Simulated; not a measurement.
# SiC (model cell, started as layered BN type): phonon inputs changed

Aim: a phonon run on SiC (model cell, started as layered BN type) at the usual settings, then tests of other inputs against it.

Method: DFT PBEsol, scalar-relativistic, plane waves, PAW.

The structure was built from a prototype and need not be the compound's stable phase.

### Step 1. Set-up

Symmetry: P6_3/mmc, No. 194, hexagonal system. The conventional cell has a = 3.168 Å, b = 3.168 Å, c = 4.686 Å, α = 90.00°, β = 90.00°, γ = 120.00°. Nearest to Si lie 3 C at 1.83 Å. Nearest to C lie 3 Si at 1.83 Å. Farther neighbours are not listed.

Structure file:

```cif
data_structure
_symmetry_space_group_name_H-M 'P 1'
_symmetry_Int_Tables_number 1
_cell_length_a 3.1678
_cell_length_b 3.1678
_cell_length_c 4.6860
_cell_angle_alpha 90.000
_cell_angle_beta 90.000
_cell_angle_gamma 120.000
_cell_volume 40.72
loop_
_atom_site_label
_atom_site_type_symbol
_atom_site_fract_x
_atom_site_fract_y
_atom_site_fract_z
_atom_site_occupancy
Si1 Si 0.33333 0.66667 0.25000 1
Si2 Si 0.66667 0.33333 0.75000 1
C3 C 0.66667 0.33333 0.25000 1
C4 C 0.33333 0.66667 0.75000 1
```

### Step 2. Modes at Γ

The cell comes from relaxations at this level that are not shown. The zone centre comes first: it holds the modes that light can see, as far as symmetry allows. No field response is asked, since the mesh shows no gap.

File input.yaml:

```yaml
crystal:
  lattice:
    - [3.1677838643, 0.0, 0.0]
    - [-1.5838919322, 2.7433813001, 0.0]
    - [0.0, 0.0, 4.6859849543]
  atoms:
    - { symbol: Si, position: [0.3333333333, 0.6666666667, 0.25] }
    - { symbol: Si, position: [0.6666666667, 0.3333333333, 0.75] }
    - { symbol: C, position: [0.6666666667, 0.3333333333, 0.25] }
    - { symbol: C, position: [0.3333333333, 0.6666666667, 0.75] }
kpoints:
  mp_grid: { grid: [15, 15, 8] }
hamiltonian:
  xc: pbesol
scf:
  occupations: { method: methfessel_paxton, width: 0.15 }
output:
  eigenvalues: true
phonons:
  method: dfpt
```

On the command line:

```sh
> dft run input.yaml --threads 4 --pin off --max-ram 7168MiB --backend cpu --events-out ev --progress --plain --runs-dir out
```

Numbers of over 12 decimals in the logs are rounded to 6 here.

The program printed:

```text
zone centre: on kpoints.mp_grid the ground state, and the responses unless they are solved on pairs of k-points, stand on 320 of the mesh's 1800 k-points, reduced under 4 symmetry operations, with k and −k counted as one. Each operation leaves every solved displacement unchanged or reverses it
Engine: dft, x86_64-unknown-linux-gnu
Pseudopotentials: kind: paw
Pseudopotential: Si, paw, valence charge 4, recommended cutoff 420 eV (normal), Si.paw
Pseudopotential: C, paw, valence charge 4, recommended cutoff 420 eV (normal), C.paw
Functional definition: PBEsol
  exchange = pbesol_x
  correlation = pbesol_c
Crystal: 4 atoms, lattice volume = 40.723 Å³
Basis set: ecut = 420 eV, 795 PW (Γ), exchange–correlation on 48×48×64 points (8 copies of the dense FFT grid, shifted against one another)
Bands: 12, of which v1, the nominal top of the filled ones, is band 8 counted from 1 (7 counted from 0)
Symmetry: 24 space group operations
k-points: 320 of 1800 (irreducible under 4 space group operations, time reversal used)
Non-local potential: Si, projectors of the file, l = 0: 2, l = 1: 2, l = 2: 2
Non-local potential: C, projectors of the file, l = 0: 2, l = 1: 2, l = 2: 1
PAW form: soft (Blöchl's): semilocal exchange-correlation on the pseudo side does not see the compensation charge
PAW frozen core: Si, regenerated for the run's functional, and the local potential with it (the file was generated under x = pbe(κ = 0.804, μ = 0.219515), c = pbe(β = 0.066725))
PAW frozen core: C, regenerated for the run's functional, and the local potential with it (the file was generated under x = pbe(κ = 0.804, μ = 0.219515), c = pbe(β = 0.066725))
PAW one-centre angular grid: Si, 110 points (default); XC on 64 Gauss nodes
PAW one-centre angular grid: C, 110 points (default); XC on 64 Gauss nodes
Initial density: superposition of atomic densities (neutral atoms: chi_scale 0, normalization atom), corrected by the library's trained network
Initial wavefunctions: pseudopotential atomic-orbital guess
Functional: x = pbesol(κ = 0.804, μ = 0.123457), c = pbesol(β = 0.046)
SCF iter   1: F=—  HF=-1735.636604 eV  |F-HF|=—  |Δ(HF+E_count)|=         —  Δρ=3.92e-3  dr2=6.78e-3  ethr=1.77e-3  ⟨swp⟩=5.2  Hψ=24823  notcnv=0
preconditioner: auto → none  [metal: Δε(μ)=0.052 eV  Ē_g=11.513 eV  σ=0.150 eV  W_gap=0.29  n_scr=8 (ndim 8)  ℏωp=23.3 eV  f_vac=0.000  D(μ)=0.20/eV (n_scr^D=0)  sad-step TF]
SCF iter   2: F=—  HF=-1735.635732 eV  |F-HF|=—  |Δ(HF+E_count)|=   8.72e-4  S|Δr|=    0.00e0  Δρ=1.75e-3  dr2=1.34e-3  ethr=4.24e-5  ⟨swp⟩=1.3  Hψ=6983  notcnv=0
SCF iter   3: F=—  HF=-1735.635533 eV  |F-HF|=—  |Δ(HF+E_count)|=   1.99e-4  S|Δr|=    0.00e0  Δρ=4.34e-4  dr2=8.53e-5  ethr=8.35e-6  ⟨swp⟩=2.0  Hψ=6358  notcnv=0
SCF iter   4: F=—  HF=-1735.635522 eV  |F-HF|=—  |Δ(HF+E_count)|=   1.10e-5  S|Δr|=    0.00e0  Δρ=7.01e-5  dr2=9.22e-7  ethr=5.33e-7  ⟨swp⟩=2.3  Hψ=5980  notcnv=0
SCF iter   5: F=—  HF=-1735.635523 eV  |F-HF|=—  |Δ(HF+E_count)|=   1.09e-6  S|Δr|=    0.00e0  Δρ=8.39e-6  dr2=1.95e-8  ethr=5.76e-9  ⟨swp⟩=2.5  Hψ=6130  notcnv=0
SCF iter   6: F=—  HF=-1735.635523 eV  |F-HF|=—  |Δ(HF+E_count)|=   3.67e-9  S|Δr|=    0.00e0  Δρ=2.98e-6  dr2=2.44e-9  ethr=1.22e-10  ⟨swp⟩=2.0  Hψ=5809  notcnv=0
SCF iter   7: F=—  HF=-1735.635523 eV  |F-HF|=—  |Δ(HF+E_count)|=  3.82e-10  S|Δr|=    0.00e0  Δρ=1.62e-7  dr2=1.21e-11  ethr=1.53e-11  ⟨swp⟩=2.9  Hψ=7098  notcnv=0
SCF iter   8: F=-1735.635523 eV  HF=-1735.635523 eV  |F-HF|=4.55e-13  |Δ(HF+E_count)|=  2.05e-12  S|Δr|=    0.00e0  Δρ=2.20e-8  dr2=1.75e-13  ethr=1.00e-12  ⟨swp⟩=5.2  Hψ=15113  notcnv=0
SCF 1 converged in 8 iterations: F = -1735.635523 eV  dr2 = 1.75e-13
  greatest PAW one-centre occupation: 0.649 electrons in one spin orbital (limit 2), on the C atom at site 3 (counted from 0), in its partial waves of l = 0
DFPT response loops at Γ: preconditioner auto → Kerker (q_TF=auto, 2.335 Å⁻¹) (partly filled bands, converged f_vac=0.000); β = 1.00, the filter's whole step (`scf.mixing.beta` (0.50) is not read by the response loops under this deck's `scf.mixing.preconditioner`; to damp them name `kerker` or `kerker_dos`, under which they read `scf.mixing.beta`, and type it under 1.00, their step now; both keys bind the ground state too); Broyden in place of MSR1
SCF converged after 8 iterations
Stability not checked: this state was not tested for a lower state beside it, because cold or Methfessel-Paxton smearing, or corrected tetrahedra, fill the levels in a way that the test cannot read (fill_not_monotonic; see scf.lower_state_search)
Free energy (F): -1735.635523 eV
Harris-Foulkes:  -1735.635523 eV  (|F-HF|=4.55e-13)
Internal energy: -1735.635834 eV  (E = F + TS)
E sigma→0 (E₀):  -1735.635601 eV
Entropy (-TS):   0.000311 eV (0.078 meV/atom)
Fermi energy:    11.720213 eV
--- Per-component energies (eV) ---
  E_band       = 60.879738
  E_kinetic    = 271.678163
  E_local      = -202.956284  (includes V_loc(G=0)·N_el)
  E_nonlocal   = 103.000944
  E_hartree    = 62.999218
  E_xc         = -209.361142
  E_vxc        = -218.489424  (∫ρ·V_xc dr)
  E_paw        = -1188.362712  (= ΣΔE_a)
  E_vpaw       = -18.352131  (= ΣTr[D̂ρ^β])
  E_aug_tail   = 0.000028  (compensation charges beyond the density's cutoff)
  E_ewald      = -572.739373
  E_core_change = 0.105322  (= ΣΔE_core)
  E_smearing   = 0.000311  (= −TS)
  E_closure    = 0.000000  (closes the sum)
  Σ components = -1735.635523   (vs F -1735.635523, Δ=0.00e0)
--- Band table (eV; the first three rows and the last of 320) ---
  k-point 0: bands = [... 4 lower, 7.3276, 9.0085, 9.0085, 12.3537, 12.8073, 15.5120, 15.5120, 16.1630]
  k-point 1: bands = [... 4 lower, 7.3822, 8.9340, 8.9340, 11.7915, 12.9036, 15.5221, 15.5221, 16.5249]
  k-point 2: bands = [... 4 lower, 7.5412, 8.7271, 8.7271, 10.4918, 13.1942, 15.5963, 15.5963, 16.3771]
  k-point 319: bands = [... 4 lower, 5.0457, 5.0457, 9.3260, 9.3260, 14.3210, 14.3210, 16.2045, 16.2045]
--- Phonons (Γ-DFPT): 4 representative perturbations + reference, on 320 of 1800 k-points (Σ response iterations 12) ---
  k mesh reduced under 4 symmetry operations, with k and −k counted as one. Each operation leaves every solved displacement unchanged or reverses it
  ASR residual: 2.456e-5 → 0.000e0 eV/Å²; symmetrization residual: 3.230e-7 eV/Å²
  ASR residual per site (eV/Å²): 2.46e-5 2.46e-5 1.68e-5 1.68e-5
  Γ frequencies (cm⁻¹): -592.93 -88.01 0.00 0.00 0.00 212.39 212.39 586.02 916.03 916.03 925.13 925.13
  non-analytic LO–TO correction: not included (Born effective charges unavailable; polar crystals: no LO–TO splitting at Γ)
```

Wall time 5.8 s (4 threads of AMD EPYC 9R45 (Zen 5), shared host); peak memory 0.85 GiB; 20 s of CPU time.

Numbers from this step:

| Property | Result |
| --- | --- |
| volume per atom | 10.18 Å³ |
| gap on the k-mesh | 0 eV |
| sum-rule residual before enforcement | 2.46e-5 eV/Å² |
| point group | 6/mmm |
| highest optical mode at the zone centre (no LO-TO term) | 925.1 cm⁻¹ |
| lowest optical zone-centre mode | -592.9 cm⁻¹ |

Patterns of degenerate modes are one choice out of their space. Modes at Γ, with each element's share of the kinetic energy (negative means imaginary):

| mode | frequency (cm⁻¹) | symmetry | Si % | C % |
| --- | --- | --- | --- | --- |
| 1 | -592.9 | A2u | 30 | 70 |
| 2 | -88.0 | B1g | 91 | 9 |
| 3 | 0.0 | acoustic | 70 | 30 |
| 4 | 0.0 | acoustic | 70 | 30 |
| 5 | 0.0 | acoustic | 70 | 30 |
| 6 | 212.4 | E2g | 74 | 26 |
| 7 | 212.4 | E2g | 74 | 26 |
| 8 | 586.0 | B1g | 9 | 91 |
| 9 | 916.0 | E1u | 30 | 70 |
| 10 | 916.0 | E1u | 30 | 70 |
| 11 | 925.1 | E2g | 26 | 74 |
| 12 | 925.1 | E2g | 26 | 74 |

Displacements in mode 1 (-592.9 cm⁻¹), the largest set to 1:
```
Si1  0.00  0.00 -0.43
Si2  0.00  0.00 -0.43
C3   0.00  0.00  1.00
C4   0.00  0.00  1.00
```

Displacements in mode 6 (212.4 cm⁻¹), the largest set to 1:
```
Si1 -0.51 -1.00  0.00
Si2  0.51  1.00  0.00
C3  -0.47 -0.92  0.00
C4   0.47  0.92  0.00
```

Before it was imposed, the acoustic sum rule was missed by 2.5e-5 eV/Å². Small misses are needed for a sound result but don't prove that mesh and cutoff are converged. The lowest optical mode is imaginary, 592.9i cm⁻¹, so the energy falls along it.

### Step 3. The dispersion

Stability and thermal properties need the whole zone. Linear response on a 3×3×2 q mesh gives force constants as far as a supercell of that size would.

input.yaml, as its differences from that of step 2:

```diff
@@ -20 +20,9 @@
   method: dfpt
+  qmesh: [3, 3, 2]
+  temperatures: { t_max: 1000, t_step: 50 }
+  qpath:
+    path:
+      - [[0.0, 0.0, 0.0], [0.5, 0.0, 0.0], [0.33333333, 0.33333333, 0.0], [0.0, 0.0, 0.0], [0.0, 0.0, 0.5], [0.5, 0.0, 0.5], [0.33333333, 0.33333333, 0.5], [0.0, 0.0, 0.5]]
+      - [[0.5, 0.0, 0.5], [0.5, 0.0, 0.0]]
+      - [[0.33333333, 0.33333333, 0.5], [0.33333333, 0.33333333, 0.0]]
+    npoints: 10
```

The program printed:

```text
Warning: phonons: the dynamical matrix that this run interpolates holds no multipole term above the dipole-dipole one, and a site of this crystal is no centre of inversion, so its interpolated transverse optical and acoustic branches and sound speeds can stay off near Gamma, and the density of states and the thermodynamics with them. What a run solves at a wave vector of phonons.qpoints, Gamma apart, where the deck admits one, is free of this, and under fd what a larger phonons.supercell samples
[...]
Crystal: 4 atoms, lattice volume = 40.723 Å³
Basis set: ecut = 420 eV, 795 PW (Γ), exchange–correlation on 48×48×64 points (8 copies of the dense FFT grid, shifted against one another)
Bands: 12, of which v1, the nominal top of the filled ones, is band 8 counted from 1 (7 counted from 0)
Symmetry: 24 space group operations
k-points: 135 of 1800
[...]
SCF iter   1: F=—  HF=-1735.636613 eV  |F-HF|=—  |Δ(HF+E_count)|=         —  Δρ=3.92e-3  dr2=6.78e-3  ethr=1.77e-3  ⟨swp⟩=5.1  Hψ=10459  notcnv=0
[...]
SCF iter   8: F=-1735.635523 eV  HF=-1735.635523 eV  |F-HF|=6.82e-13  |Δ(HF+E_count)|=  1.82e-12  S|Δr|=    0.00e0  Δρ=2.20e-8  dr2=1.78e-13  ethr=1.00e-12  ⟨swp⟩=5.2  Hψ=6374  notcnv=0
SCF 1 converged in 8 iterations: F = -1735.635523 eV  dr2 = 1.78e-13
[...]
iter 1 solved again at ethr=4.42e-8 eV; its pass at ethr=3.10e-3 eV (dr2=7.08e-6 eV) is discarded
SCF iter   1: F=—  HF=-1735.635523 eV  |F-HF|=—  |Δ(HF+E_count)|=         —  Δρ=2.94e-7  dr2=1.59e-11  ethr=4.42e-8  ⟨swp⟩=3.1  Hψ=15473  notcnv=0
eigensolver tolerance schedule: the retry pair's looser diagonalisation over-reported the residual by 445744.86 of it (diagonalisation noise at an unbounded share of the residual, at the tolerance the schedule requests for it); recorded, not acted on — ethr = c·dr2/N_el stays at c = 1.0e-1
[...]
SCF iter   2: F=—  HF=-1735.635523 eV  |F-HF|=—  |Δ(HF+E_count)|=   1.10e-7  S|Δr|=    0.00e0  Δρ=1.44e-7  dr2=4.82e-12  ethr=1.00e-12  ⟨swp⟩=2.4  Hψ=8088  notcnv=0
SCF iter   3: F=-1735.635523 eV  HF=-1735.635523 eV  |F-HF|=4.55e-13  |Δ(HF+E_count)|=  2.27e-12  S|Δr|=    0.00e0  Δρ=9.41e-8  dr2=1.62e-12  ethr=1.00e-12  ⟨swp⟩=1.0  Hψ=3780  notcnv=0
SCF 2 converged in 3 iterations: F = -1735.635523 eV  dr2 = 1.62e-12
phonons: the bands overlap, so this run is a metal and interpolates without the dipole-dipole term. If the crystal is really an insulator or semiconductor, its LO-TO splitting is missing
NSCF: frozen V_eff on 135 k-points
WARN: eigensolver did not converge in 13 slots of this pass, the one above among them; of largest residual over every band (k=31): 1 band(s) unlocked (lowest unlocked band 11, counted from 0; max residual 4.65e-4 eV among the unlocked bands, 4.65e-4 eV over every band); of lowest unlocked band (k=12): band 11
[...]
DFPT response loops at q = (0, 0, 0) (fractional): preconditioner auto → Kerker (q_TF=auto, 2.335 Å⁻¹) (partly filled bands, converged f_vac=0.000); β = 1.00, the filter's whole step (`scf.mixing.beta` (0.50) is not read by the response loops under this deck's `scf.mixing.preconditioner`; to damp them name `kerker` or `kerker_dos`, under which they read `scf.mixing.beta`, and type it under 1.00, their step now; both keys bind the ground state too); Broyden in place of MSR1
[...]
SCF converged after 8 iterations
[...]
Free energy (F): -1735.635523 eV
[...]
Internal energy: -1735.635834 eV  (E = F + TS)
E sigma→0 (E₀):  -1735.635601 eV
Entropy (-TS):   0.000311 eV (0.078 meV/atom)
Fermi energy:    11.720213 eV
[...]
--- Band table (eV; the first three rows and the last of 135) ---
  k-point 0: bands = [... 4 lower, 7.3276, 9.0085, 9.0085, 12.3537, 12.8073, 15.5120, 15.5120, 16.1630]
  k-point 1: bands = [... 4 lower, 7.3822, 8.9340, 8.9340, 11.7915, 12.9036, 15.5221, 15.5221, 16.5249]
  k-point 2: bands = [... 4 lower, 7.5412, 8.7271, 8.7271, 10.4918, 13.1942, 15.5963, 15.5963, 16.3771]
  k-point 134: bands = [... 4 lower, 3.7590, 3.7590, 9.9633, 9.9633, 14.0143, 14.0143, 17.0232, 17.0232]
--- Phonons (Γ-DFPT): 4 representative perturbations + reference (Σ response iterations 12) ---
  ASR residual: 2.513e-5 → 0.000e0 eV/Å²; symmetrization residual: 3.006e-7 eV/Å²
  ASR residual per site (eV/Å²): 2.51e-5 2.51e-5 1.65e-5 1.65e-5
[...]
--- Phonons (arbitrary-q DFPT): 6 irreducible q on the 3×3×2 mesh ---
  q = [0.0000, 0.0000, 0.0000] (star 1, of the zone-centre solve; hermiticity 2.21e-8, symmetrization 9.88e-12): -592.93 -88.01 -0.00 0.00 0.00 212.39 212.39 586.02 916.03 916.03 925.13 925.13
  q = [0.0000, 0.0000, -0.5000] (star 1, 4 solved perturbations in 910 linear systems a pass and spin channel, the states on 320 of 1800 k-point pairs; hermiticity 2.80e-8, symmetrization 6.67e-9): 148.54 148.54 177.48 177.48 177.48 177.48 543.20 543.20 920.35 920.35 920.35 920.35
  q = [0.0000, 0.3333, 0.0000] (star 6, 6 solved perturbations on 600 of 1800 k-point pairs; hermiticity 1.93e-8, symmetrization 2.28e-11): -477.24 -259.01 211.05 275.55 317.27 468.67 523.01 525.77 883.55 897.58 917.21 971.38
[...]
sum rule: each row above includes the acoustic sum rule's correction from the zone centre's row sums; it moved no ω² by more than (0.61 cm⁻¹)²
  mesh force constants: q→R imaginary residual 1.52e-16; ASR residual 2.513e-5 → 0.000e0 eV/Å²; symmetrization residual 2.842e-14 eV/Å²
  interpolated dispersion: 93 rows × 12 modes
  density of states and harmonic sums: on the 24×24×14 q-mesh, interpolated from the force constants of a 3×3×2 supercell (no non-analytic term)
  largest difference from the sums on the solved wave vectors: F 8.23e-2 eV, S 1.22e-4 and C_V 3.96e-5 eV/K
  zero-point energy: 0.370360 eV/cell   skipped modes (ω ≤ 0): 749, of them read as no rigid motion or as one in doubt: 746 (1.627e0 modes/cell left out, lowest -592.93 cm⁻¹)   left out of the sums: 1.36e-1 of the cell's modes: C_V's classical limit lies that fraction below 3 k_B per atom; for a crystal, a wire or a layer, F and S can be off by more, and a phonons.interpolated_qmesh denser along its periods is the remedy for the sampling
```

Wall time 40 s (4 threads); peak memory 1 GiB; 2.5 min of CPU time.

Numbers from this step:

| Item | Value |
| --- | --- |
| sum-rule residual before enforcement | 2.51e-5 eV/Å² |
| lowest frequency on the path | -592.9 cm⁻¹ |
| highest frequency on the path or at a solved wavevector | 973 cm⁻¹ |
| lowest mode on the q mesh (acoustic modes at Γ apart) | -592.9 cm⁻¹ |

Frequencies (cm⁻¹) solved at each irreducible wavevector; negative means imaginary. Frequencies by wavevector, by row:

| q in reciprocal lattice units | star | mode 1 | mode 2 | mode 3 | mode 4 | mode 10 | mode 11 | mode 12 |
| --- | --- | --- | --- | --- | --- | --- | --- | --- |
| 0 0 0 | 1 | -592.9 | -88 | 0 | 0 | 916 | 925.1 | 925.1 |
| 0 0 -0.5 | 1 | 148.5 | 148.5 | 177.5 | 177.5 | 920.4 | 920.4 | 920.4 |
| 0 0.3333 0 | 6 | -477.2 | -259 | 211.1 | 275.6 | 897.6 | 917.2 | 971.4 |
| 0 0.3333 -0.5 | 6 | 81.6 | 81.6 | 290.7 | 290.7 | 902.9 | 925.9 | 925.9 |
| 0.3333 0.3333 0 | 2 | -365.7 | -365.7 | 383.7 | 428.7 | 839.6 | 904.6 | 968.5 |
| 0.3333 0.3333 -0.5 | 2 | 128.8 | 128.8 | 139.3 | 139.3 | 831 | 945 | 945 |

Symmetry leaves 6 wavevectors to solve. The lowest mode among them, the acoustic zeros apart, lies at Γ and is imaginary, 592.9i cm⁻¹, so the energy falls along it.

(Part 1 of 2 ends here.)

[Logs are printed without paths, hosts, clocks, repeated set-up lines and the standing remarks that a program may print on its own settings, such as how far it seeks lower states.]

[Hosts, paths, dates, database ids (printed as entryN), source tags and the programs' standing remarks are cut or masked in the printed files.]
